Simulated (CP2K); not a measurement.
**Core excitations of 2-methylpyrrole**

Where do the core excitations of 2-methylpyrrole lie (N K edge), and which settings decide that?

Method: linear-response TDDFT with core-valence separation, all-electron GAPW, in CP2K 2026.2.

Most raw output is cut from this account.

## Step 1: Set-up

Bond lengths: C1–C2 1.483 Å, C2–C3 1.381 Å, C3–C4 1.415 Å, C4–C5 1.376 Å, C2–N6 1.374 Å, C5–N6 1.370 Å, C1–H7 1.095 Å, C1–H8 1.095 Å, C1–H9 1.095 Å, C3–H10 1.083 Å, C4–H11 1.082 Å, C5–H12 1.082 Å, N6–H13 1.012 Å. Angles: C1–C2–C3 130.9°, C1–C2–N6 121.7°, C3–C2–N6 107.4°, C2–C1–H7 110.6°, C2–C1–H8 111.0°, C2–C1–H9 110.6°, H7–C1–H8 108.0°, H7–C1–H9 108.5°, H8–C1–H9 108.0°, C2–C3–C4 107.7°, C2–C3–H10 125.8°, C4–C3–H10 126.6°, C3–C4–C5 107.3°, C3–C4–H11 126.9°.

## Step 2: Relaxing the start structure

The start structure is a rough guess, built from the bonding pattern.

Contents of run.inp:

```
&GLOBAL
  PROJECT mol
  RUN_TYPE GEO_OPT
  PRINT_LEVEL LOW
  PREFERRED_DIAG_LIBRARY SCALAPACK
&END GLOBAL
&MOTION
  &GEO_OPT
    OPTIMIZER BFGS
    MAX_ITER 60
    MAX_FORCE 6.0E-4
    MAX_DR 6.0E-3
    RMS_DR 3.0E-3
  &END GEO_OPT
&END MOTION
&FORCE_EVAL
  &DFT
    BASIS_SET_FILE_NAME BASIS_MOLOPT_UZH
    POTENTIAL_FILE_NAME POTENTIAL_UZH
    CHARGE 0
    &MGRID
      CUTOFF 320
      REL_CUTOFF 40
    &END MGRID
    &SCF
      EPS_SCF 1.0E-6
      MAX_SCF 60
    &END SCF
    &XC
      &XC_FUNCTIONAL PBE
      &END XC_FUNCTIONAL
    &END XC
  &END DFT
  &SUBSYS
    &CELL
      ABC 12 12 12
      PERIODIC XYZ
    &END CELL
    &TOPOLOGY
      &CENTER_COORDINATES
      &END CENTER_COORDINATES
    &END TOPOLOGY
    &COORD
      C     1.639600   -0.490400    0.881100
      C     0.401000   -0.141300    0.143600
      C     0.038200   -0.364200   -1.169600
      C    -1.257100    0.174800   -1.354300
      C    -1.651800    0.712500   -0.150800
      N    -0.640500    0.516700    0.752600
      H     2.126500    0.412100    1.264100
      H     2.350800   -1.009300    0.230400
      H     1.411600   -1.147500    1.726400
      H     0.642400   -0.862800   -1.916900
      H    -1.838400    0.170700   -2.267100
      H    -2.563400    1.216700    0.140200
      H    -0.658900    0.812000    1.720200
    &END COORD
    &KIND C
      BASIS_SET TZV2P-MOLOPT-PBE-GTH-q4
      POTENTIAL GTH-PBE-q4
    &END KIND
    &KIND N
      BASIS_SET TZV2P-MOLOPT-PBE-GTH-q5
      POTENTIAL GTH-PBE-q5
    &END KIND
    &KIND H
      BASIS_SET TZV2P-MOLOPT-PBE-GTH-q1
      POTENTIAL GTH-PBE-q1
    &END KIND
  &END SUBSYS
&END FORCE_EVAL
```

The run is started by

```
$ OMP_NUM_THREADS=2 cp2k.psmp -i run.inp -o run.out
```

The job ended after 3.4 min (2 threads of Arm Neoverse V2, shared host; peak memory 1 GiB).

The optimisation converged. Bond lengths (Å): C1–C2 1.494, C2–C3 1.387, C2–N6 1.382, C3–C4 1.427, C4–C5 1.382, C5–N6 1.383, C–H 1.084 to 1.101, N–H 1.013.

## Step 3: N K edge, PBEh(45%), aug-cc-pVDZ

One atom of each bonding pattern is excited: N6 (bonded to 2 C and H).

Contents of run.inp:

```
&GLOBAL
  PROJECT mol
  RUN_TYPE ENERGY
  PRINT_LEVEL LOW
  PREFERRED_DIAG_LIBRARY SCALAPACK
&END GLOBAL
&FORCE_EVAL
  &DFT
    BASIS_SET_FILE_NAME EMSL_BASIS_SETS
    POTENTIAL_FILE_NAME POTENTIAL
    AUTO_BASIS RI_XAS MEDIUM
    CHARGE 0
    &MGRID
      CUTOFF 300
      REL_CUTOFF 50
      NGRIDS 5
    &END MGRID
    &QS
      METHOD GAPW
    &END QS
    &POISSON
      PERIODIC NONE
      PSOLVER WAVELET
    &END POISSON
    &SCF
      SCF_GUESS ATOMIC
      EPS_SCF 1.0E-07
      MAX_SCF 60
    &END SCF
    &XC
      &XC_FUNCTIONAL
        &HYB_GGA_XC_PBEH
          _BETA 0.45
        &END HYB_GGA_XC_PBEH
      &END XC_FUNCTIONAL
      &HF
        FRACTION 0.45
        &MEMORY
          MAX_MEMORY 4800
        &END MEMORY
      &END HF
    &END XC
    &XAS_TDP
      &DONOR_STATES
        DEFINE_EXCITED BY_INDEX
        ATOM_LIST 6
        STATE_TYPES 1s
        N_SEARCH 6
        LOCALIZE
      &END DONOR_STATES
      TAMM_DANCOFF T
      N_EXCITED 30
      GRID N 150 200
      &KERNEL
        RI_REGION 3
        &XC_FUNCTIONAL
          &HYB_GGA_XC_PBEH
            _BETA 0.45
          &END HYB_GGA_XC_PBEH
        &END XC_FUNCTIONAL
        &EXACT_EXCHANGE
          FRACTION 0.45
        &END EXACT_EXCHANGE
      &END KERNEL
    &END XAS_TDP
    &LOCALIZE
    &END LOCALIZE
  &END DFT
  &SUBSYS
    &CELL
      ABC 13 13 13
      PERIODIC NONE
    &END CELL
    &TOPOLOGY
      &CENTER_COORDINATES
      &END CENTER_COORDINATES
    &END TOPOLOGY
    &COORD
      C     1.651343   -0.481259    0.895840
      C     0.405330   -0.137476    0.147331
      C     0.040272   -0.363052   -1.171511
      C    -1.269558    0.169738   -1.366131
      C    -1.678539    0.710357   -0.161777
      N    -0.654493    0.516427    0.746558
      H     2.163678    0.412102    1.286147
      H     2.352001   -0.998689    0.229907
      H     1.453316   -1.148097    1.749844
      H     0.655884   -0.863988   -1.911644
      H    -1.847368    0.161019   -2.284156
      H    -2.595913    1.210894    0.124824
      H    -0.675951    0.812023    1.714767
    &END COORD
    &KIND C
      BASIS_SET aug-cc-pVDZ
      POTENTIAL ALL
    &END KIND
    &KIND N
      BASIS_SET aug-cc-pVDZ
      POTENTIAL ALL
    &END KIND
    &KIND H
      BASIS_SET aug-cc-pVDZ
      POTENTIAL ALL
    &END KIND
  &END SUBSYS
&END FORCE_EVAL
```

Wall time 75 s (2 threads); peak memory 2.1 GiB.

201 basis functions. The leading line of an atom is its first one with 35 % of the strongest within 2.5 eV of its lowest line over the strength cut. The first lines with a strength over 0.0015, states within 0.01 eV together:

| atom | energy (eV) | states | strength, one atom |
| --- | --- | --- | --- |
| N6 (bonded to 2 C and H) | 398.32 | 1 | 0.0325 |
|  | 398.91 | 1 | 0.0147 |
|  | 400.73 | 1 | 0.0019 |
|  | 402.04 | 1 | 0.0030 |
|  | 402.45 | 1 | 0.0022 |
|  | 402.71 | 1 | 0.0093 |
|  | 403.09 | 1 | 0.0039 |

On this uncorrected scale the thresholds (GW2X ionisation energy less its shift, from the run below) lie at N6 401.5 eV; lines above them are discretised continuum.

Broadened with Gaussians of full width 0.5 eV, alike atoms added (oscillator strength per eV; rows of zeros left out):

| E (eV) | sum |
| --- | --- |
| 397.75 | 0.002 |
| 398.00 | 0.020 |
| 398.25 | 0.058 |
| 398.50 | 0.047 |
| 398.75 | 0.029 |
| 399.00 | 0.026 |
| 399.25 | 0.008 |
| 399.50 | 0.001 |
| 400.25 | 0.001 |
| 400.50 | 0.005 |
| 400.75 | 0.007 |
| 401.00 | 0.005 |
| 401.25 | 0.003 |
| 401.50 | 0.004 |
| 401.75 | 0.005 |
| 402.00 | 0.008 |
| 402.25 | 0.010 |
| 402.50 | 0.018 |
| 402.75 | 0.023 |
| 403.00 | 0.023 |
| 403.25 | 0.041 |
| 403.50 | 0.043 |
| 403.75 | 0.019 |
| 404.00 | 0.010 |
| 404.25 | 0.023 |
| 404.50 | 0.034 |
| 404.75 | 0.029 |
| 405.00 | 0.021 |

## Step 4: GW2X correction, N K edge

Changed: GW2X switched on. The orbitals of the earlier run with this functional and basis are copied in, so most of the SCF is skipped.

run.inp: that of step 3 with these lines changed.

```diff
@@ -25,3 +25,3 @@
     &SCF
-      SCF_GUESS ATOMIC
+      SCF_GUESS RESTART
       EPS_SCF 1.0E-07
@@ -64,2 +64,4 @@
       &END KERNEL
+      &GW2X
+      &END GW2X
     &END XAS_TDP
```

The job ended after 25 s (2 threads; peak memory 2.2 GiB; 43 s of CPU time).

The closing ENERGY line (-247.868 Ha) differs from the SCF total energy (-249.251 Ha); it is printed after the GW2X step and isn't used here.

Against PBEh(45%) in aug-cc-pVDZ, the leading line moves by +4.77 eV, to 403.09 eV.

| atom | GW2X shift (eV) | core ionisation energy (eV) | leading line (eV) | term value (eV) |
| --- | --- | --- | --- | --- |
| N6 | 4.77 | 406.31 | 403.09 | 3.22 |

## Step 5: Another functional, N K edge

Changed: functional from PBEh(45%) to PBE0.

run.inp: that of step 3 with these lines changed.

```diff
@@ -32,3 +32,2 @@
         &HYB_GGA_XC_PBEH
-          _BETA 0.45
         &END HYB_GGA_XC_PBEH
@@ -36,3 +35,3 @@
       &HF
-        FRACTION 0.45
+        FRACTION 0.25
         &MEMORY
@@ -57,3 +56,2 @@
           &HYB_GGA_XC_PBEH
-            _BETA 0.45
           &END HYB_GGA_XC_PBEH
@@ -61,3 +59,3 @@
         &EXACT_EXCHANGE
-          FRACTION 0.45
+          FRACTION 0.25
         &END EXACT_EXCHANGE
```

Elapsed: 70 s, on 2 threads; peak memory 2.1 GiB.

Against PBEh(45%) in aug-cc-pVDZ, the leading line moves by -7.08 eV, to 391.24 eV; the strength of N6's goes from 0.0325 to 0.0248. The next line of N6 over the strength cut lies 0.13 eV higher, against 0.59.

## Step 6: Another basis, N K edge

Changed: basis from aug-cc-pVDZ to 6-31G*.

run.inp: that of step 3 with these lines changed.

```diff
@@ -93,3 +93,3 @@
     &KIND C
-      BASIS_SET aug-cc-pVDZ
+      BASIS_SET 6-31G*
       POTENTIAL ALL
@@ -97,3 +97,3 @@
     &KIND N
-      BASIS_SET aug-cc-pVDZ
+      BASIS_SET 6-31G*
       POTENTIAL ALL
@@ -101,3 +101,3 @@
     &KIND H
-      BASIS_SET aug-cc-pVDZ
+      BASIS_SET 6-31G*
       POTENTIAL ALL
```

The job ended after 34 s (2 threads; peak memory 1.2 GiB; 51 s of CPU time).

Against PBEh(45%) in aug-cc-pVDZ, the leading line moves by +0.13 eV, to 398.45 eV. The next line of N6 over the strength cut lies 1.30 eV higher, against 0.59.

| atom | energy (eV) | states | strength, one atom |
| --- | --- | --- | --- |
| N6 (bonded to 2 C and H) | 398.45 | 1 | 0.0313 |
|  | 399.75 | 1 | 0.0256 |
|  | 402.97 | 1 | 0.0103 |
|  | 403.42 | 1 | 0.0275 |

## Step 7: A changed run, N K edge

In this try the input is made faulty on purpose, to show what that does.

run.inp: that of step 3 with these lines changed.

```diff
@@ -27,3 +27,3 @@
       EPS_SCF 1.0E-07
-      MAX_SCF 60
+      MAX_SCF 3
     &END SCF
```

It took 24 s on 2 threads; peak memory 1.9 GiB.

The fault put into the input: the SCF is cut at three steps.

## Step 8: The N K edge level by level

| level | exact exchange (%) | N6 (eV) |
| --- | --- | --- |
| PBE0 | 25 | 391.24 |
| PBEh(45%) | 45 | 398.32 |
| PBEh(45%) + GW2X | 45 | 403.09 |

Leading lines.

## Step 9: Results

| Quantity | Value |
| --- | --- |
| N 1s ionisation energy, PBEh(45%) + GW2X | N6 406.31 eV |
| N K edge, leading lines, PBEh(45%) + GW2X | N6 403.09 eV |

In words: At the N K edge the leading line of N6 moves from 391.2 eV (PBE0) to 398.3 eV (PBEh(45%)); with GW2X it lies at 403.1 eV (PBEh(45%)). Lines are vertical, at one geometry, with no vibrational structure. GW2X ionisation energies and lines can be off by 1 to 2 eV either way, and a good line position may hide errors that cancel. These values hold no scalar relativity, about 0.2 eV for N 1s. Rydberg lines, and the discretised continuum above threshold, depend on the basis and the box.

[Logs are printed without paths, hosts, clocks, repeated set-up lines and the standing remarks that a program may print on its own settings, such as how far it seeks lower states.]

[Hosts, paths, dates, database ids (printed as entryN), source tags and the programs' standing remarks are cut or masked in the printed files.]
